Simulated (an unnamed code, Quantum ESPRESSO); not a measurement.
# Pt(100), 7 layers: vacuum level and surface dipole, part 3 of 6

Wanted: work functions and the surface dipole of Pt(100), 7 layers at several levels, with their cost.

Quantum ESPRESSO 7.5; plane-wave DFT, PBE, GBRV ultrasoft pseudopotentials; cross-check by the unnamed code with PAW datasets.

So far. Step 5 (Macroscopic average): Where the running mean is not flat inside, average.x's window, rounded to the grid, doesn't match the spacings there. Step 6 (Valence density): The density integrates to 112.000 electrons, as the 112 of the input ask.

## 7. Projected density of states

Projections on atomic orbitals tell which layers and orbitals hold the states near the zero of energy.

Contents of pdos.in:

```
&projwfc
  prefix = 'scf'
  outdir = './out'
  filpdos = 'pdos'
  Emin = 0.261
  Emax = 12.261
  DeltaE = 0.1
  ngauss = 0
  degauss = 0.01
/
```

Started as:

```bash
$ OMP_NUM_THREADS=1 mpirun -n 8 projwfc.x -in pdos.in > pdos.out
```

What it wrote:

```text
[banner, memory and clock lines left out]
Program PROJWFC v.7.5 starts

          URL

     ./out/scf.save/

     IMPORTANT: XC functional enforced from input :
     Exchange-correlation= PBE
                           (   1   4   3   4   0   0   0)
     Any further DFT definition will be discarded
     Please, verify this is what you really want

     negative rho (up, down):  1.262E+00 0.000E+00

     Gaussian broadening (read from input): ngauss,degauss=   0    0.010000

     Calling projwave ....
     one sub-group per band group will be used

     linear algebra parallelized on   4 procs

  Problem Sizes
  natomwfc =           84
  nx       =           42
  nbnd     =           67
  nkstot   =           21
  npwx     =          852
  nkb      =          126

     Atomic states used for projection
     (read from pseudopotential files):

     state #   1: atom   1 (Pt ), wfc  1 (l=1 m= 1)
     state #   2: atom   1 (Pt ), wfc  1 (l=1 m= 2)
     state #   3: atom   1 (Pt ), wfc  1 (l=1 m= 3)
     state #   4: atom   1 (Pt ), wfc  2 (l=2 m= 1)
     state #   5: atom   1 (Pt ), wfc  2 (l=2 m= 2)
     state #   6: atom   1 (Pt ), wfc  2 (l=2 m= 3)
     state #   7: atom   1 (Pt ), wfc  2 (l=2 m= 4)
     state #   8: atom   1 (Pt ), wfc  2 (l=2 m= 5)
     state #   9: atom   1 (Pt ), wfc  3 (l=0 m= 1)
     state #  10: atom   1 (Pt ), wfc  4 (l=1 m= 1)
     state #  11: atom   1 (Pt ), wfc  4 (l=1 m= 2)
     state #  12: atom   1 (Pt ), wfc  4 (l=1 m= 3)
     state #  13: atom   2 (Pt ), wfc  1 (l=1 m= 1)
     state #  14: atom   2 (Pt ), wfc  1 (l=1 m= 2)
     state #  15: atom   2 (Pt ), wfc  1 (l=1 m= 3)
     state #  16: atom   2 (Pt ), wfc  2 (l=2 m= 1)
     state #  17: atom   2 (Pt ), wfc  2 (l=2 m= 2)
     state #  18: atom   2 (Pt ), wfc  2 (l=2 m= 3)
     state #  19: atom   2 (Pt ), wfc  2 (l=2 m= 4)
     state #  20: atom   2 (Pt ), wfc  2 (l=2 m= 5)
     state #  21: atom   2 (Pt ), wfc  3 (l=0 m= 1)
     state #  22: atom   2 (Pt ), wfc  4 (l=1 m= 1)
     state #  23: atom   2 (Pt ), wfc  4 (l=1 m= 2)
     state #  24: atom   2 (Pt ), wfc  4 (l=1 m= 3)
     state #  25: atom   3 (Pt ), wfc  1 (l=1 m= 1)
     state #  26: atom   3 (Pt ), wfc  1 (l=1 m= 2)
     state #  27: atom   3 (Pt ), wfc  1 (l=1 m= 3)
     state #  28: atom   3 (Pt ), wfc  2 (l=2 m= 1)
     state #  29: atom   3 (Pt ), wfc  2 (l=2 m= 2)
     state #  30: atom   3 (Pt ), wfc  2 (l=2 m= 3)
     state #  31: atom   3 (Pt ), wfc  2 (l=2 m= 4)
     state #  32: atom   3 (Pt ), wfc  2 (l=2 m= 5)
     state #  33: atom   3 (Pt ), wfc  3 (l=0 m= 1)
     state #  34: atom   3 (Pt ), wfc  4 (l=1 m= 1)
     state #  35: atom   3 (Pt ), wfc  4 (l=1 m= 2)
     state #  36: atom   3 (Pt ), wfc  4 (l=1 m= 3)
     state #  37: atom   4 (Pt ), wfc  1 (l=1 m= 1)
     state #  38: atom   4 (Pt ), wfc  1 (l=1 m= 2)
     state #  39: atom   4 (Pt ), wfc  1 (l=1 m= 3)
     state #  40: atom   4 (Pt ), wfc  2 (l=2 m= 1)
     state #  41: atom   4 (Pt ), wfc  2 (l=2 m= 2)
     state #  42: atom   4 (Pt ), wfc  2 (l=2 m= 3)
     state #  43: atom   4 (Pt ), wfc  2 (l=2 m= 4)
     state #  44: atom   4 (Pt ), wfc  2 (l=2 m= 5)
     state #  45: atom   4 (Pt ), wfc  3 (l=0 m= 1)
     state #  46: atom   4 (Pt ), wfc  4 (l=1 m= 1)
     state #  47: atom   4 (Pt ), wfc  4 (l=1 m= 2)
     state #  48: atom   4 (Pt ), wfc  4 (l=1 m= 3)
     state #  49: atom   5 (Pt ), wfc  1 (l=1 m= 1)
     state #  50: atom   5 (Pt ), wfc  1 (l=1 m= 2)
     state #  51: atom   5 (Pt ), wfc  1 (l=1 m= 3)
     state #  52: atom   5 (Pt ), wfc  2 (l=2 m= 1)
     state #  53: atom   5 (Pt ), wfc  2 (l=2 m= 2)
     state #  54: atom   5 (Pt ), wfc  2 (l=2 m= 3)
     state #  55: atom   5 (Pt ), wfc  2 (l=2 m= 4)
     state #  56: atom   5 (Pt ), wfc  2 (l=2 m= 5)
     state #  57: atom   5 (Pt ), wfc  3 (l=0 m= 1)
     state #  58: atom   5 (Pt ), wfc  4 (l=1 m= 1)
     state #  59: atom   5 (Pt ), wfc  4 (l=1 m= 2)
     state #  60: atom   5 (Pt ), wfc  4 (l=1 m= 3)
     state #  61: atom   6 (Pt ), wfc  1 (l=1 m= 1)
     state #  62: atom   6 (Pt ), wfc  1 (l=1 m= 2)
     state #  63: atom   6 (Pt ), wfc  1 (l=1 m= 3)
     state #  64: atom   6 (Pt ), wfc  2 (l=2 m= 1)
     state #  65: atom   6 (Pt ), wfc  2 (l=2 m= 2)
     state #  66: atom   6 (Pt ), wfc  2 (l=2 m= 3)
     state #  67: atom   6 (Pt ), wfc  2 (l=2 m= 4)
     state #  68: atom   6 (Pt ), wfc  2 (l=2 m= 5)
     state #  69: atom   6 (Pt ), wfc  3 (l=0 m= 1)
     state #  70: atom   6 (Pt ), wfc  4 (l=1 m= 1)
     state #  71: atom   6 (Pt ), wfc  4 (l=1 m= 2)
     state #  72: atom   6 (Pt ), wfc  4 (l=1 m= 3)
     state #  73: atom   7 (Pt ), wfc  1 (l=1 m= 1)
     state #  74: atom   7 (Pt ), wfc  1 (l=1 m= 2)
     state #  75: atom   7 (Pt ), wfc  1 (l=1 m= 3)
     state #  76: atom   7 (Pt ), wfc  2 (l=2 m= 1)
     state #  77: atom   7 (Pt ), wfc  2 (l=2 m= 2)
     state #  78: atom   7 (Pt ), wfc  2 (l=2 m= 3)
     state #  79: atom   7 (Pt ), wfc  2 (l=2 m= 4)
     state #  80: atom   7 (Pt ), wfc  2 (l=2 m= 5)
     state #  81: atom   7 (Pt ), wfc  3 (l=0 m= 1)
     state #  82: atom   7 (Pt ), wfc  4 (l=1 m= 1)
     state #  83: atom   7 (Pt ), wfc  4 (l=1 m= 2)
     state #  84: atom   7 (Pt ), wfc  4 (l=1 m= 3)

[... projections of each state ...]
Lowdin Charges:

     Atom #   1: total charge =  15.9687, s =  0.4484,
     Atom #   1: total charge =  15.9687, p =  6.7829, pz=  2.1811, px=  2.3009, py=  2.3009,
     Atom #   1: total charge =  15.9687, d =  8.7375, dz2=  1.8378, dxz=  1.7569, dyz=  1.7569, dx2-y2=  1.5847, dxy=  1.8012,
     Atom #   2: total charge =  16.0125, s =  0.3564,
     Atom #   2: total charge =  16.0125, p =  7.0198, pz=  2.3562, px=  2.3318, py=  2.3318,
     Atom #   2: total charge =  16.0125, d =  8.6363, dz2=  1.8142, dxz=  1.6605, dyz=  1.6605, dx2-y2=  1.6544, dxy=  1.8466,
     Atom #   3: total charge =  15.9875, s =  0.3500,
     Atom #   3: total charge =  15.9875, p =  6.9930, pz=  2.3326, px=  2.3302, py=  2.3302,
     Atom #   3: total charge =  15.9875, d =  8.6445, dz2=  1.8097, dxz=  1.6725, dyz=  1.6725, dx2-y2=  1.6707, dxy=  1.8191,
     Atom #   4: total charge =  15.9930, s =  0.3470,
     Atom #   4: total charge =  15.9930, p =  6.9981, pz=  2.3364, px=  2.3308, py=  2.3308,
     Atom #   4: total charge =  15.9930, d =  8.6480, dz2=  1.8260, dxz=  1.6639, dyz=  1.6639, dx2-y2=  1.6800, dxy=  1.8142,
     Atom #   5: total charge =  15.9875, s =  0.3500,
     Atom #   5: total charge =  15.9875, p =  6.9930, pz=  2.3326, px=  2.3302, py=  2.3302,
     Atom #   5: total charge =  15.9875, d =  8.6445, dz2=  1.8097, dxz=  1.6725, dyz=  1.6725, dx2-y2=  1.6707, dxy=  1.8191,
     Atom #   6: total charge =  16.0125, s =  0.3564,
     Atom #   6: total charge =  16.0125, p =  7.0198, pz=  2.3562, px=  2.3318, py=  2.3318,
     Atom #   6: total charge =  16.0125, d =  8.6363, dz2=  1.8142, dxz=  1.6605, dyz=  1.6605, dx2-y2=  1.6544, dxy=  1.8466,
     Atom #   7: total charge =  15.9687, s =  0.4484,
     Atom #   7: total charge =  15.9687, p =  6.7829, pz=  2.1811, px=  2.3009, py=  2.3009,
     Atom #   7: total charge =  15.9687, d =  8.7375, dz2=  1.8378, dxz=  1.7569, dyz=  1.7569, dx2-y2=  1.5847, dxy=  1.8012,
     Spilling Parameter:   0.0006
```

Numbers from this step:

| Property | Result |
| --- | --- |
| spilling of the projection | 6.00e-4 |

Projected DOS an atom over height of the atomic layer and energy from the Fermi level. Columns are the atomic layers from the bottom up.

Ten even steps from '0' (0.09 states/eV) to '9' (2.36 states/eV), each cell a mean:
```
1000001
1000001
4433344
7777777
8556558
9533359
8544458
8465648
8455548
8545458
6765676
6799976
4676764
4565654
3544453
3634363
3754573
1466641
0344430
0123210
0000000
0000000
```
Columns: height of the atomic layer (Å) from 7.93 to 19.8; rows upwards: energy from the Fermi level (eV) from -8.00 to 1.40.

The atomic orbitals miss 0.1 % of the occupied states; for empty states the projections can miss much more.

## 8. Ground state: open boundaries by the effective screening medium

Open boundaries by another road: assume_isolated = 'esm' with bc1, the slab centred on z = 0.

Contents of esm.in:

```
&control
  prefix = 'esm'
  outdir = './out'
  pseudo_dir = './pseudo'
  calculation = 'scf'
  tprnfor = .true.
/
&system
  ibrav = 0
  nat = 7
  ntyp = 1
  ecutwfc = 40
  ecutrho = 200
  occupations = 'smearing'
  smearing = 'mv'
  degauss = 0.02
  assume_isolated = 'esm'
  esm_bc = 'bc1'
/
&electrons
  conv_thr = 1e-07
  mixing_beta = 0.4
  electron_maxstep = 120
  mixing_mode = 'local-TF'
/
ATOMIC_SPECIES
  Pt  195.0840  pt_pbe_v1.4.uspp.F.UPF
CELL_PARAMETERS angstrom
  2.77185858225127 0.00000000000000 0.00000000000000
  0.00000000000000 2.77185858225127 0.00000000000000
  0.00000000000000 0.00000000000000 27.76000000000000
ATOMIC_POSITIONS crystal
  Pt  0.000000000000 0.000000000000 -0.214416092800
  Pt  0.500000000000 0.500000000000 -0.143319677100
  Pt  0.000000000000 0.000000000000 -0.070605187300
  Pt  0.500000000000 0.500000000000 -0.000000000000
  Pt  0.000000000000 0.000000000000 0.070605187300
  Pt  0.500000000000 0.500000000000 0.143319677100
  Pt  0.000000000000 0.000000000000 0.214416092800
K_POINTS automatic
  10 10 1 0 0 0
```

Started as:

```bash
$ OMP_NUM_THREADS=1 mpirun -n 8 pw.x -nk 4 -in esm.in > esm.out
```

What it wrote:

```text
[banner, memory and clock lines left out]
Program PWSCF v.7.5 starts
[citation notice left out]

[...]
Message from routine setup:
[...]
bravais-lattice index     =            0
     lattice parameter (alat)  =       5.2381  a.u.
     unit-cell volume          =    1439.3228 (a.u.)^3
     number of atoms/cell      =            7
     number of atomic types    =            1
     number of electrons       =       112.00
     number of Kohn-Sham states=           67
     kinetic-energy cutoff     =      40.0000  Ry
     charge density cutoff     =     200.0000  Ry
     scf convergence threshold =      1.0E-07
     mixing beta               =       0.4000
     number of iterations used =            8  local-TF  mixing
     Exchange-correlation=  SLA  PW   PBX  PBC
                           (   1   4   3   4   0   0   0)

     Effective Screening Medium Method
     Boundary Conditions: Vacuum-Slab-Vacuum
     total charge in unit cell        =   0.0000
     grid points for fit at edges     =        4

[...]
PseudoPot. # 1 for Pt read from file:
     ./pseudo/pt_pbe_v1.4.uspp.F.UPF
     Pseudo is Ultrasoft + core correction, Zval = 16.0
     Generated by new atomic code, or converted to UPF format
     Using radial grid of  985 points,  6 beta functions with:
                l(1) =   0
                l(2) =   0
                l(3) =   1
                l(4) =   1
                l(5) =   2
                l(6) =   2
     Q(r) pseudized with  8 coefficients,  rinner =    1.300   1.300   1.300
                                                       1.300   1.300

     atomic species   valence    mass     pseudopotential
     Pt               16.00   195.08400     Pt( 1.00)

     16 Sym. Ops., with inversion, found

[...]
number of k points=    21  Marzari-Vanderbilt smearing, width (Ry)=  0.0200
[...]
Dense  grid:    68897 G-vectors     FFT dimensions: (  24,  24, 240)

     Smooth grid:    49279 G-vectors     FFT dimensions: (  24,  24, 216)

     Initial potential from superposition of free atoms

     starting charge     108.4999, renormalised to     112.0000

     negative rho (up, down):  1.354E+00 0.000E+00
     Starting wfcs are   84 randomized atomic wfcs

     Self-consistent Calculation

     iteration #  1     ecut=    40.00 Ry     beta= 0.40
     Davidson diagonalization with overlap
     c_bands:  1 eigenvalues not converged
     ethr =  1.00E-02,  avg # of iterations =  6.6

     negative rho (up, down):  1.281E+00 0.000E+00

     total energy              =   -1475.10777338 Ry
     estimated scf accuracy    <      14.24252269 Ry

     iteration #  2     ecut=    40.00 Ry     beta= 0.40
[...]
negative rho (up, down):  1.247E+00 0.000E+00

[...]
total energy              =   -1474.57042292 Ry
     estimated scf accuracy    <       3.01248643 Ry

     iteration #  3     ecut=    40.00 Ry     beta= 0.40
[...]
negative rho (up, down):  1.237E+00 0.000E+00

[...]
total energy              =   -1474.36063710 Ry
     estimated scf accuracy    <       1.03112454 Ry

     iteration #  4     ecut=    40.00 Ry     beta= 0.40
[...]
c_bands:  1 eigenvalues not converged
[...]
negative rho (up, down):  1.262E+00 0.000E+00

[...]
total energy              =   -1474.57787839 Ry
     estimated scf accuracy    <       0.09837929 Ry

     iteration #  5     ecut=    40.00 Ry     beta= 0.40
[...]
c_bands:  4 eigenvalues not converged
     c_bands:  4 eigenvalues not converged
[...]
negative rho (up, down):  1.282E+00 0.000E+00

[...]
total energy              =   -1474.70045242 Ry
     estimated scf accuracy    <       0.07108981 Ry

     iteration #  6     ecut=    40.00 Ry     beta= 0.40
[...]
c_bands:  1 eigenvalues not converged
[...]
negative rho (up, down):  1.297E+00 0.000E+00

[...]
total energy              =   -1474.72457502 Ry
     estimated scf accuracy    <       0.01344929 Ry

[...]
iteration # 16     ecut=    40.00 Ry     beta= 0.40
[...]
negative rho (up, down):  1.262E+00 0.000E+00

[...]
total energy              =   -1474.72858122 Ry
     estimated scf accuracy    <       0.00000157 Ry

     iteration # 17     ecut=    40.00 Ry     beta= 0.40
[...]
negative rho (up, down):  1.262E+00 0.000E+00

[...]
total energy              =   -1474.72863884 Ry
     estimated scf accuracy    <       0.00000106 Ry

     iteration # 18     ecut=    40.00 Ry     beta= 0.40
[...]
negative rho (up, down):  1.262E+00 0.000E+00

[...]
total energy              =   -1474.72870924 Ry
     estimated scf accuracy    <       0.00000024 Ry

     iteration # 19     ecut=    40.00 Ry     beta= 0.40
[...]
negative rho (up, down):  1.262E+00 0.000E+00

[...]
End of self-consistent calculation

          k = 0.0000 0.0000 0.0000 (  6169 PWs)   bands (ev):

   -58.6805 -58.5815 -58.4853 -58.4290 -58.4290 -58.3862 -58.3716 -58.3716
   -58.3271 -58.3271 -58.3068 -58.2876 -58.2876 -58.2724 -58.2724 -57.7307
   -57.7307 -57.7306 -57.7306 -57.6404 -57.6404 -15.5756 -14.7695 -13.7954
   -12.7719 -12.6253 -12.1348 -12.0188 -11.9393 -11.7367 -11.3246 -10.7648
   -10.1476  -9.7432  -9.5546  -9.2647  -9.2647  -8.7674  -8.7674  -8.5032
    -8.2435  -8.1766  -8.1766  -7.8504  -7.6756  -7.3989  -7.3672  -7.3672
    -7.1836  -6.8917  -6.6236  -6.4483  -6.4483  -6.3743  -6.2883  -5.9186
    -5.7468  -5.7468  -5.6185  -5.5872  -5.3400  -5.3400  -4.6367  -3.9078
    -0.6828  -0.1894   0.6372

          k = 0.0000 0.1000 0.0000 (  6193 PWs)   bands (ev):

   -58.6716 -58.5838 -58.4984 -58.4433 -58.4237 -58.4113 -58.3795 -58.3681
   -58.3354 -58.3282 -58.3254 -58.2983 -58.2892 -58.2869 -58.2735 -57.7539
   -57.7538 -57.7291 -57.7290 -57.6384 -57.6384 -15.3145 -14.5301 -13.5831
   -12.5802 -12.4396 -11.9589 -11.8364 -11.7508 -11.5648 -11.1692 -10.6500
   -10.0723  -9.7032  -9.4246  -9.2998  -9.1936  -8.9324  -8.9116  -8.7636
    -8.7011  -8.2639  -7.9015  -7.8515  -7.6812  -7.6130  -7.4122  -7.2840
    -7.2796  -7.0138  -6.9295  -6.8292  -6.5992  -6.3414  -6.2556  -6.2038
    -6.0319  -5.7736  -5.7732  -5.5262  -5.3408  -5.0979  -3.6865  -2.7347
    -0.4851   0.0266   0.8171

[...]
the Fermi energy is    -5.6931 ev

!    total energy              =   -1474.72871110 Ry
     estimated scf accuracy    <       0.00000005 Ry
     smearing contrib. (-TS)   =      -0.00141831 Ry
     internal energy E=F+TS    =   -1474.72729279 Ry

     The total energy is F=E-TS. E is the sum of the following terms:
     one-electron contribution =   49818.65179590 Ry
     hartree contribution      =  -24922.73724239 Ry
     xc contribution           =    -398.18646742 Ry
     ewald contribution        =  -25972.45537888 Ry

     convergence has been achieved in  19 iterations

     negative rho (up, down):  1.262E+00 0.000E+00

     Forces acting on atoms (cartesian axes, Ry/au):

     atom    1 type  1   force =     0.00000000    0.00000000    0.00007666
     atom    2 type  1   force =     0.00000000    0.00000000    0.00054563
     atom    3 type  1   force =     0.00000000    0.00000000   -0.01670152
     atom    4 type  1   force =     0.00000000    0.00000000    0.00000000
     atom    5 type  1   force =     0.00000000    0.00000000    0.01670152
     atom    6 type  1   force =     0.00000000    0.00000000   -0.00054563
     atom    7 type  1   force =     0.00000000    0.00000000   -0.00007666

     Total force =     0.023632     Total SCF correction =     0.002123

[...]
```

Numbers from this step:

- Fermi energy: -5.693 eV
- vacuum line at the lower end of the cell, over the Fermi level: 5.693 eV
- vacuum line at the upper end of the cell, over the Fermi level: 5.693 eV

The potential energy, planar mean oscillates, so the rows of the table below give means over windows of 1.96 Å about each position, cut where the curve ends. Its maxima inside the range that stand out by 2 % of the span (Å: eV): -5.0: -2.13, -3.0: -2.02, -0.9: -2.77, 0.9: -2.77, 3.0: -2.02, 5.0: -2.13. Its minima: -5.9: -20.8, -3.9: -21.2, -2.0: -21.4, 0.0: -21.4, 2.0: -21.4, 3.9: -21.2, 5.9: -20.8.

Electrostatic potential energy of an electron; zero at the Fermi level. Table of potential energy, planar mean by z; means over each step:

| z (Å) | potential energy, planar mean (eV) |
| --- | --- |
| -12.90 | 5.69 |
| -10.94 | 5.69 |
| -8.98 | 5.65 |
| -7.02 | -2.16 |
| -5.06 | -11.9 |
| -3.10 | -11.6 |
| -1.14 | -12.4 |
| 0.82 | -12.4 |
| 2.78 | -11.7 |
| 4.74 | -12.0 |
| 6.70 | -6.34 |
| 8.66 | 5.60 |
| 10.62 | 5.69 |
| 12.58 | 5.69 |

The vacuum levels are read from the outermost 0.7 Å of the cell on either side.

The run needed 19 iterations to bring the estimated error under 1e-07 Ry; the largest force on any atom, held or free, is 0.43 eV/Å.

The upper level is 5.693 eV against 5.693 eV from the periodic run.

(Part 3 of 6 ends here.)

[Logs are printed without paths, hosts, clocks, repeated set-up lines and the standing remarks that a program may print on its own settings, such as how far it seeks lower states.]

[Hosts, paths, dates, database ids (printed as entryN), source tags and the programs' standing remarks are cut or masked in the printed files.]

[Maps of the electrostatic potential energy from the unnamed code leave out the sawtooth potential of an applied field or a dipole correction, so their vacuum need not be flat; planar profiles and work functions include it.]
